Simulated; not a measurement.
## The 1T-ZrSe2 monolayer under a gate

Aim: charge, voltage and capacitance of the 1T-ZrSe2 monolayer in a field-effect set-up.

Calculated with an electronic-structure code; plane-wave DFT, PBE-D3(BJ), built-in PAW, in the first sound run; inputs show where later runs differ.

**1. The starting structure**

The cell holds 3 atoms: 2 Se and 1 Zr. Its edges and angles: a = 3.800 Å, b = 3.800 Å, c = 37.963 Å, α = 90.0°, β = 90.0°, γ = 120.0°. Vacuum lies along c.

**2. Relaxation**

The starting cell is a guess, so the in-plane lattice and the atoms are relaxed first, with the slab cut off from its images along the normal.

Input file input.yaml:

```yaml
crystal:
  lattice:
    - [3.8, 0.0, 0.0]
    - [-1.9, 3.2908965344, 0.0]
    - [0.0, 0.0, 37.9633461679]
  atoms:
    - { symbol: Se, position: [0.6666666667, 0.3333333333, 0.4543856573] }
    - { symbol: Zr, position: [0.0, 0.0, 0.5] }
    - { symbol: Se, position: [0.3333333333, 0.6666666667, 0.5456143427] }
  periodic: [true, true, false]
kpoints:
  mp_grid: { grid: [12, 12, 1] }
hamiltonian:
  xc: pbe
  dispersion: d3bj
scf:
  occupations: { method: fermi_dirac, width: 0.05 }
  convergence: { dr2_threshold: 1.0e-09 }
relax:
  f_tol: 0.004
  max_steps: 90
  cell: {}
output:
  write_potential: true
  write_density: true
  volumetric_format: npy
```

Run with:

```
> dft run input.yaml --threads 4 --pin off --max-ram 8192MiB --backend cpu --events-out ev --progress --plain --runs-dir out
```

Numbers of over 12 decimals in the logs are rounded to 6 here.

The program printed:

```text
Warning: relax.cell: scf.convergence.dr2_threshold = 1e-9 eV is looser than the 1.65506566831e-10 eV advised for a relaxation that steers and ends on the stress (1e-10 eV for each atom of the cell: 3, times the square of relax.cell.stress_2d_tol = 0.05 N/m over 13.5 Å (the atoms' height at the walk's start and 5 Å past either face), 3.714e-2 GPa, over a crystal's default 0.05). What an SCF threshold leaves in a stress goes as its square root, and in the free energy as the threshold itself, and one threshold admits the most on a small cell: [figures from the program's tests cut] Set scf.convergence.dr2_threshold to 1.65506566831e-10 eV or tighter. [rest of the remark cut]
Engine: dft, x86_64-unknown-linux-gnu
Pseudopotentials: kind: paw
Pseudopotential: Se, paw, valence charge 16, recommended cutoff 420 eV (normal), Se.paw
Pseudopotential: Zr, paw, valence charge 12, recommended cutoff 420 eV (normal), Zr.paw
Functional definition: PBE
  parameter kappa = 0.804
  parameter beta = 0.066725
  exchange = pbe_x(kappa = kappa, mu = beta*pi^2/3)
  correlation = pbe_c(beta = beta)
Crystal: 3 atoms, lattice volume = 474.747 Å³
Basis set: ecut = 420 eV, 9307 PW (Γ), exchange–correlation on 54×54×512 points (8 copies of the dense FFT grid, shifted against one another)
Bands: 27, of which v1, the nominal top of the filled ones, is band 22 counted from 1 (21 counted from 0)
Symmetry: 12 space group operations
Space group: P-3m1 (ITA 164), of the structure as read, at distance tolerance 7.8e-5 Å
k-points: 19 of 144
Non-local potential: Se, projectors of the file, l = 0: 2, l = 1: 2, l = 2: 3, l = 3: 1
Non-local potential: Zr, projectors of the file, l = 0: 3, l = 1: 2, l = 2: 2, l = 3: 2
PAW form: soft (Blöchl's): semilocal exchange-correlation on the pseudo side does not see the compensation charge
PAW one-centre angular grid: Se, 590 points (default); XC on 64 Gauss nodes
PAW one-centre angular grid: Zr, 590 points (default); XC on 64 Gauss nodes
Initial density: superposition of atomic densities (neutral atoms: chi_scale 0, normalization atom), corrected by the library's trained network
Initial wavefunctions: pseudopotential atomic-orbital guess
Functional: x = pbe(κ = 0.804, μ = 0.219515), c = pbe(β = 0.066725)
SCF iter   1: F=—  HF=-15126.633117 eV  |F-HF|=—  |Δ(HF+E_count)|=         —  Δρ=5.63e-4  dr2=2.95e-3  ethr=1.77e-3  ⟨swp⟩=10.7  Hψ=2942  notcnv=0
preconditioner: auto → LDOS  [insulator: Δε(μ)=0.147 eV  Ē_g=7.345 eV  σ=0.050 eV  W_gap=0.60  n_scr=22 (ndim 8)  ℏωp=6.8 eV  f_vac=0.810  D(μ)=0.27/eV (n_scr^D=2)  ε∞_Penn≈1.9  β→1.0]
SCF iter   2: F=—  HF=-15126.633192 eV  |F-HF|=—  |Δ(HF+E_count)|=   7.52e-5  Δρ=7.34e-4  dr2=1.68e-2  ethr=6.70e-6  ⟨swp⟩=3.9  Hψ=1535  notcnv=0  defer=3
SCF iter   3: F=—  HF=-15126.630827 eV  |F-HF|=—  |Δ(HF+E_count)|=   2.37e-3  Δρ=3.73e-4  dr2=2.28e-3  ethr=6.70e-6  ⟨swp⟩=3.3  Hψ=1099  notcnv=0  defer=3
SCF iter   4: F=—  HF=-15126.630507 eV  |F-HF|=—  |Δ(HF+E_count)|=   3.20e-4  Δρ=4.73e-5  dr2=3.66e-5  ethr=5.18e-6  ⟨swp⟩=2.1  Hψ=633  notcnv=0  defer=3
SCF iter   5: F=—  HF=-15126.630509 eV  |F-HF|=—  |Δ(HF+E_count)|=   2.11e-6  Δρ=2.17e-5  dr2=5.25e-6  ethr=8.31e-8  ⟨swp⟩=4.0  Hψ=1215  notcnv=0  defer=3
SCF iter   6: F=—  HF=-15126.630512 eV  |F-HF|=—  |Δ(HF+E_count)|=   3.07e-6  Δρ=2.52e-6  dr2=2.21e-8  ethr=1.19e-8  ⟨swp⟩=2.3  Hψ=670  notcnv=0  defer=3
SCF iter   7: F=—  HF=-15126.630597 eV  |F-HF|=—  |Δ(HF+E_count)|=   8.49e-5  Δρ=7.26e-7  dr2=3.21e-9  ethr=5.02e-11  ⟨swp⟩=3.9  Hψ=1201  notcnv=0  defer=3
SCF iter   8: F=-15126.630597 eV  HF=-15126.630597 eV  |F-HF|=3.77e-9  |Δ(HF+E_count)|=   9.03e-9  Δρ=3.00e-7  dr2=5.31e-10  ethr=2.27e-12  ⟨swp⟩=11.3  Hψ=3517  notcnv=0
SCF 1 converged in 8 iterations: F = -15126.630597 eV  dr2 = 5.31e-10
  greatest PAW one-centre occupation: 1.000 electrons in one spin orbital (limit 2), on the Se atom at site 2 (counted from 0), in its partial waves of l = 2
relax step   1: F+E_penalty+E_count = -15126.63059727 eV  Δ(F+E_penalty+E_count) = +0.000e0 eV  max|allowed force component| = 1.419e0 eV/Å  Δτ_max = 0.0000 Å  P = -3.691 N/m  Ω = 474.747 Å³  fix = [c, alpha, beta]  reactions: c -0.000 N/m  (8 SCF iters, accepted)
Crystal: 3 atoms, lattice volume = 470.161 Å³
Basis set: ecut = 420 eV, 9235 PW (Γ), exchange–correlation on 54×54×512 points (8 copies of the dense FFT grid, shifted against one another)
Initial density: handed on by an earlier stage of this run
Initial wavefunctions: those handed on with the density
iter 1 solved again at ethr=6.10e-4 eV; its pass at ethr=3.10e-3 eV (dr2=2.68e-1 eV) is discarded
SCF iter   1: F=—  HF=-15126.897126 eV  |F-HF|=—  |Δ(HF+E_count)|=         —  Δρ=3.94e-3  dr2=2.71e-1  ethr=6.10e-4  ⟨swp⟩=1.8  Hψ=3211  notcnv=0
preconditioner: auto → Resta (q_TF=auto, 1.838 Å⁻¹)  ε∞=1.8  [insulator: Δε(μ)=0.445 eV  Ē_g=7.777 eV  σ=0.050 eV  W_gap=0.97  n_scr=22 (ndim 8)  ℏωp=6.9 eV  f_vac=0.820  D(μ)=0.02/eV (n_scr^D=0)  ε∞_Penn≈1.8  vacuum switching on, ρ_ref=4.4e-3 e/Å³]
SCF iter   2: F=—  HF=-15126.875546 eV  |F-HF|=—  |Δ(HF+E_count)|=   2.16e-2  Δρ=3.20e-3  dr2=1.43e-1  ethr=6.10e-4  ⟨swp⟩=3.7  Hψ=887  notcnv=0
SCF iter   3: F=—  HF=-15126.848773 eV  |F-HF|=—  |Δ(HF+E_count)|=   2.68e-2  Δρ=1.02e-3  dr2=4.66e-3  ethr=3.26e-4  ⟨swp⟩=3.1  Hψ=955  notcnv=0
SCF iter   4: F=—  HF=-15126.847990 eV  |F-HF|=—  |Δ(HF+E_count)|=   7.83e-4  Δρ=2.40e-4  dr2=2.75e-4  ethr=1.06e-5  ⟨swp⟩=3.3  Hψ=882  notcnv=0
SCF iter   5: F=—  HF=-15126.847999 eV  |F-HF|=—  |Δ(HF+E_count)|=   8.39e-6  Δρ=6.41e-5  dr2=1.98e-5  ethr=6.25e-7  ⟨swp⟩=3.9  Hψ=1098  notcnv=0
SCF iter   6: F=—  HF=-15126.848034 eV  |F-HF|=—  |Δ(HF+E_count)|=   3.55e-5  Δρ=1.69e-5  dr2=1.12e-6  ethr=4.49e-8  ⟨swp⟩=2.8  Hψ=796  notcnv=0
SCF iter   7: F=—  HF=-15126.848118 eV  |F-HF|=—  |Δ(HF+E_count)|=   8.36e-5  Δρ=3.90e-6  dr2=6.90e-8  ethr=2.54e-9  ⟨swp⟩=3.9  Hψ=1166  notcnv=0
SCF iter   8: F=—  HF=-15126.848118 eV  |F-HF|=—  |Δ(HF+E_count)|=   2.10e-7  Δρ=1.05e-6  dr2=6.78e-9  ethr=1.57e-10  ⟨swp⟩=3.6  Hψ=1129  notcnv=0
SCF iter   9: F=-15126.848118 eV  HF=-15126.848118 eV  |F-HF|=5.93e-10  |Δ(HF+E_count)|=   8.94e-9  Δρ=2.10e-7  dr2=3.83e-10  ethr=2.27e-12  ⟨swp⟩=11.7  Hψ=3567  notcnv=0
SCF 2 converged in 9 iterations: F = -15126.848118 eV  dr2 = 3.83e-10
relax step   2: F+E_penalty+E_count = -15126.84811801 eV  Δ(F+E_penalty+E_count) = -2.175e-1 eV  max|allowed force component| = 4.613e-1 eV/Å  Δτ_max = 0.1950 Å  P = +0.489 N/m  Ω = 470.161 Å³  energy of the carried Pulay correction = +6.284e-5 eV  fix = [c, alpha, beta]  reactions: c +0.000 N/m  (9 SCF iters, accepted)
Crystal: 3 atoms, lattice volume = 467.038 Å³
Basis set: ecut = 420 eV, 9199 PW (Γ), exchange–correlation on 54×54×512 points (8 copies of the dense FFT grid, shifted against one another)
iter 1 solved again at ethr=3.77e-5 eV; its pass at ethr=3.10e-3 eV (dr2=1.66e-2 eV) is discarded
SCF iter   1: F=—  HF=-15126.873403 eV  |F-HF|=—  |Δ(HF+E_count)|=         —  Δρ=1.02e-3  dr2=1.43e-2  ethr=3.77e-5  ⟨swp⟩=2.2  Hψ=2914  notcnv=0
preconditioner: auto → Resta (q_TF=auto, 1.840 Å⁻¹)  ε∞=1.8  [insulator: Δε(μ)=0.457 eV  Ē_g=7.837 eV  σ=0.050 eV  W_gap=0.98  n_scr=22 (ndim 8)  ℏωp=6.9 eV  f_vac=0.815  D(μ)=0.02/eV (n_scr^D=0)  ε∞_Penn≈1.8  vacuum switching on, ρ_ref=4.5e-3 e/Å³]
SCF iter   2: F=—  HF=-15126.872474 eV  |F-HF|=—  |Δ(HF+E_count)|=   9.29e-4  Δρ=8.15e-4  dr2=9.61e-3  ethr=3.26e-5  ⟨swp⟩=2.9  Hψ=843  notcnv=0
SCF iter   3: F=—  HF=-15126.870917 eV  |F-HF|=—  |Δ(HF+E_count)|=   1.56e-3  Δρ=3.14e-4  dr2=5.12e-4  ethr=2.18e-5  ⟨swp⟩=2.6  Hψ=830  notcnv=0
SCF iter   4: F=—  HF=-15126.870836 eV  |F-HF|=—  |Δ(HF+E_count)|=   8.07e-5  Δρ=8.19e-5  dr2=7.23e-5  ethr=1.16e-6  ⟨swp⟩=3.0  Hψ=854  notcnv=0
SCF iter   5: F=—  HF=-15126.870841 eV  |F-HF|=—  |Δ(HF+E_count)|=   4.30e-6  Δρ=1.82e-5  dr2=1.64e-6  ethr=1.64e-7  ⟨swp⟩=3.1  Hψ=884  notcnv=0
SCF iter   6: F=—  HF=-15126.870925 eV  |F-HF|=—  |Δ(HF+E_count)|=   8.40e-5  Δρ=5.24e-6  dr2=1.17e-7  ethr=3.72e-9  ⟨swp⟩=3.6  Hψ=1020  notcnv=0
SCF iter   7: F=—  HF=-15126.870925 eV  |F-HF|=—  |Δ(HF+E_count)|=   2.23e-7  Δρ=1.92e-6  dr2=5.13e-8  ethr=2.65e-10  ⟨swp⟩=3.1  Hψ=1039  notcnv=0
SCF iter   8: F=—  HF=-15126.870925 eV  |F-HF|=—  |Δ(HF+E_count)|=   4.31e-8  Δρ=4.46e-7  dr2=1.82e-9  ethr=1.17e-10  ⟨swp⟩=3.0  Hψ=784  notcnv=0
SCF iter   9: F=-15126.870925 eV  HF=-15126.870925 eV  |F-HF|=2.60e-10  |Δ(HF+E_count)|=   2.57e-9  Δρ=1.07e-7  dr2=1.72e-10  ethr=2.27e-12  ⟨swp⟩=11.1  Hψ=3430  notcnv=0
SCF 3 converged in 9 iterations: F = -15126.870925 eV  dr2 = 1.72e-10
relax step   3: F+E_penalty+E_count = -15126.87092501 eV  Δ(F+E_penalty+E_count) = -2.281e-2 eV  max|allowed force component| = 3.844e-2 eV/Å  Δτ_max = 0.0545 Å  P = -0.399 N/m  Ω = 467.038 Å³  energy of the carried Pulay correction = +1.060e-4 eV  fix = [c, alpha, beta]  reactions: c -0.000 N/m  (9 SCF iters, accepted)
[...]
relax step   4: F+E_penalty+E_count = -15126.87196786 eV  Δ(F+E_penalty+E_count) = -1.043e-3 eV  max|allowed force component| = 7.768e-3 eV/Å  Δτ_max = 0.0016 Å  P = -0.115 N/m  Ω = 464.486 Å³  energy of the carried Pulay correction = +1.414e-4 eV  fix = [c, alpha, beta]  reactions: c -0.000 N/m  (7 SCF iters, accepted)
[...]
relax step   5: F+E_penalty+E_count = -15126.87207862 eV  Δ(F+E_penalty+E_count) = -1.108e-4 eV  max|allowed force component| = 5.563e-4 eV/Å  Δτ_max = 0.0010 Å  P = -0.010 N/m  Ω = 463.478 Å³  energy of the carried Pulay correction = +1.555e-4 eV  fix = [c, alpha, beta]  reactions: c -0.000 N/m  (6 SCF iters, accepted)
Initial wavefunctions: pseudopotential atomic-orbital guess (no wavefunctions were taken with the density)
iter 1 solved again at ethr=6.28e-7 eV; its pass at ethr=3.10e-3 eV (dr2=2.76e-4 eV) is discarded
SCF iter   1: F=—  HF=-15126.871807 eV  |F-HF|=—  |Δ(HF+E_count)|=         —  Δρ=8.38e-6  dr2=4.71e-8  ethr=6.28e-7  ⟨swp⟩=5.9  Hψ=4782  notcnv=0
eigensolver tolerance schedule: the retry pair's looser diagonalisation over-reported the residual by 5870.24 of it (diagonalisation noise at an unbounded share of the residual, at the tolerance the schedule requests for it); recorded, not acted on — ethr = c·dr2/N_el stays at c = 1.0e-1
preconditioner: auto → Resta (q_TF=auto, 1.843 Å⁻¹)  ε∞=1.8  [insulator: Δε(μ)=0.380 eV  Ē_g=7.839 eV  σ=0.050 eV  W_gap=0.95  n_scr=22 (ndim 8)  ℏωp=6.9 eV  f_vac=0.816  D(μ)=0.04/eV (n_scr^D=0)  ε∞_Penn≈1.8  vacuum switching on, ρ_ref=4.5e-3 e/Å³]
SCF iter   2: F=—  HF=-15126.871903 eV  |F-HF|=—  |Δ(HF+E_count)|=   9.57e-5  Δρ=4.30e-6  dr2=1.27e-8  ethr=1.07e-10  ⟨swp⟩=4.8  Hψ=1588  notcnv=0
SCF iter   3: F=—  HF=-15126.871903 eV  |F-HF|=—  |Δ(HF+E_count)|=   2.67e-8  Δρ=1.43e-6  dr2=1.95e-9  ethr=2.88e-11  ⟨swp⟩=2.6  Hψ=780  notcnv=0
SCF iter   4: F=—  HF=-15126.871903 eV  |F-HF|=—  |Δ(HF+E_count)|=   4.30e-9  Δρ=3.99e-7  dr2=1.37e-9  ethr=2.27e-12  ⟨swp⟩=16.6  Hψ=4045  notcnv=0
SCF iter   5: F=-15126.871903 eV  HF=-15126.871903 eV  |F-HF|=1.46e-10  |Δ(HF+E_count)|=  1.02e-10  Δρ=1.30e-7  dr2=5.35e-11  ethr=2.27e-12  ⟨swp⟩=8.9  Hψ=2779  notcnv=0
SCF 6 converged in 5 iterations: F = -15126.871903 eV  dr2 = 5.35e-11
relax step   6: F+E_penalty+E_count = -15126.87190312 eV  Δ(F+E_penalty+E_count) = +1.755e-4 eV  max|allowed force component| = 6.632e-4 eV/Å  Δτ_max = 0.0000 Å  P = -0.009 N/m  Ω = 463.478 Å³  fix = [c, alpha, beta]  reactions: c -0.000 N/m  stress off target by 9.12e-3 N/m on what of the cell is left free  SCF on the basis re-selected at this cell (its energy is not comparable with the rows above)  (5 SCF iters)
basis re-selected at this cell: Δ(F+E_penalty+E_count) = +1.755e-4 eV, ΔP = +0.001 N/m vs the last step (what re-selecting the basis moved, of the pressure what is left beyond the Pulay correction that the steps carried, after the strain that the cell walked since its last selection, with what the two solves' SCF thresholds leave and, on support functions, any second-order correction that the steps lacked; it is no m [...]
SCF converged after 5 iterations
Free energy (F): -15126.871903 eV
Harris-Foulkes:  -15126.871903 eV  (|F-HF|=1.46e-10)
Internal energy: -15126.871394 eV  (E = F + TS)
E sigma→0 (E₀):  -15126.871648 eV
Entropy (-TS):   -0.000510 eV (-0.170 meV/atom)
Fermi energy:    -5.354924 eV
--- Per-component energies (eV) ---
  E_band       = -1522.260980
  E_kinetic    = 570.183852
  E_local      = -117943.458125  (includes V_loc(G=0)·N_el)
  E_nonlocal   = -1114.135331
  E_hartree    = 58496.947501
  E_xc         = -371.086392
  E_vxc        = -388.470246  (∫ρ·V_xc dr)
  E_paw        = -6775.246070  (= ΣΔE_a)
  E_vpaw       = 359.725588  (= ΣTr[D̂ρ^β])
  E_aug_tail   = -0.001162  (compensation charges beyond the density's cutoff)
  E_ewald      = 52010.742807
  E_disp       = -0.818473  (pairwise vdW)
  E_smearing   = -0.000510  (= −TS)
  E_closure    = 0.000000  (closes the sum)
  Σ components = -15126.871903   (vs F -15126.871903, Δ=0.00e0)
--- Forces (eV/Å), atoms counted from 1 ---
  atom   1  Se     0.00000000    -0.00000000    -0.00066322
  atom   2  Zr    -0.00000000     0.00000000     0.00000000
  atom   3  Se     0.00000000     0.00000000     0.00066322
  max |Σ_I F_I| component: 4.63e-18 eV/Å
--- 2D stress c σ (N/m, compression-positive) ---
       -0.009119      -0.000000      -0.000000
       -0.000000      -0.009119       0.000000
       -0.000000       0.000000      -0.000000
  P = ½ c Tr σ = -0.0091 N/m
--- Band table (eV; the first three rows and the last of 19) ---
  k-point 0: bands = [... 18 lower, -8.0266, -6.7693, -5.5205, -5.5205, -4.4181, -4.4181, -3.8999, -1.0433, ... 1 higher]
  k-point 1: bands = [... 18 lower, -7.9926, -6.5658, -6.1205, -5.7853, -4.3501, -4.1301, -3.7305, -1.4917, ... 1 higher]
  k-point 2: bands = [... 18 lower, -7.9154, -7.1643, -6.3271, -6.2004, -4.4859, -3.6606, -3.3948, -1.9331, ... 1 higher]
  k-point 18: bands = [... 18 lower, -9.0219, -7.7235, -7.7235, -7.5811, -3.6160, -3.1120, -3.1120, -1.0952, ... 1 higher]
  the weakly bound empty levels are not read free of the cell's end (no_gap_told)
--- Relaxed structure (5 steps of the walk, 5 accepted, 1 SCFs on fresh bases) ---
  F+E_penalty+E_count = -15126.87190312 eV   max|allowed force component| = 6.632e-4 eV/Å   (the final SCF, on the basis selected at the relaxed cell)
  cell:  # Å, volume = 463.4784 Å³
    - [3.754630, 0.0, 0]
    - [-1.877315, 3.251605, 0]
    - [0, 0, 37.9633461679]
  atoms:
    - { symbol: Se, position: [0.666667, 0.333333, 0.458016] }
    - { symbol: Zr, position: [0, 0, 0.500000] }
    - { symbol: Se, position: [0.333333, 0.666667, 0.541984] }
```

The job ended after 17 s (4 threads of Intel Xeon Platinum 8488C (Sapphire Rapids), shared host; peak memory 0.95 GiB; 65 s of CPU time).

The steps of the relaxation:

| step | energy less that of the first step (eV) | largest force component (eV/Å) | volume (Å³) |
| --- | --- | --- | --- |
| 1 | 0.0000 | 1.4191 | 474.75 |
| 2 | -0.2175 | 0.4613 | 470.16 |
| 3 | -0.2403 | 0.0384 | 467.04 |
| 4 | -0.2414 | 0.0078 | 464.49 |
| 5 | -0.2415 | 0.0006 | 463.48 |
| 6* | -0.2413 | 0.0007 | 463.48 |

Relaxation steps marked * repeat the geometry before them on a plane-wave basis chosen anew for their cell, so energy and pressure can jump there.

The run keeps the 12 symmetry operations that it works with, so distortions that break them were not tested.

| cell as run | before | after | change |
| --- | --- | --- | --- |
| a (Å) | 3.800 | 3.755 | -1.2 % |
| b (Å) | 3.800 | 3.755 | -1.2 % |

The atoms that moved most (Å, along periodic axes as changes of fractional coordinates times the final cell, across vacuum about the mean position):

```csv
atom,dx,dy,dz,length
Se3,0.000,0.000,-0.138,0.138
Se1,0.000,0.000,0.138,0.138
```

The relaxed structure:

```xyz
3
Lattice="3.7546 0.0000 0.0000 -1.8773 3.2516 0.0000 0.0000 0.0000 37.9633" Properties=species:S:1:pos:R:3
Se    1.8773    1.0839   17.3878
Zr    0.0000    0.0000   18.9817
Se    0.0000    2.1677   20.5755
```

Numbers from this step:

```yaml
energy_at_zero_smearing: -15126.8716 eV
```

The lattice constant a goes from 3.800 to 3.755 Å.

(Part 1 of 4 ends here.)

[Logs are printed without paths, hosts, clocks, repeated set-up lines and the standing remarks that a program may print on its own settings, such as how far it seeks lower states.]

[Hosts, paths, dates, database ids (printed as entryN), source tags and the programs' standing remarks are cut or masked in the printed files.]

[Maps of the electrostatic potential energy from the program leave out the sawtooth potential of an applied field or a dipole correction, so their vacuum need not be flat; planar profiles and work functions include it.]
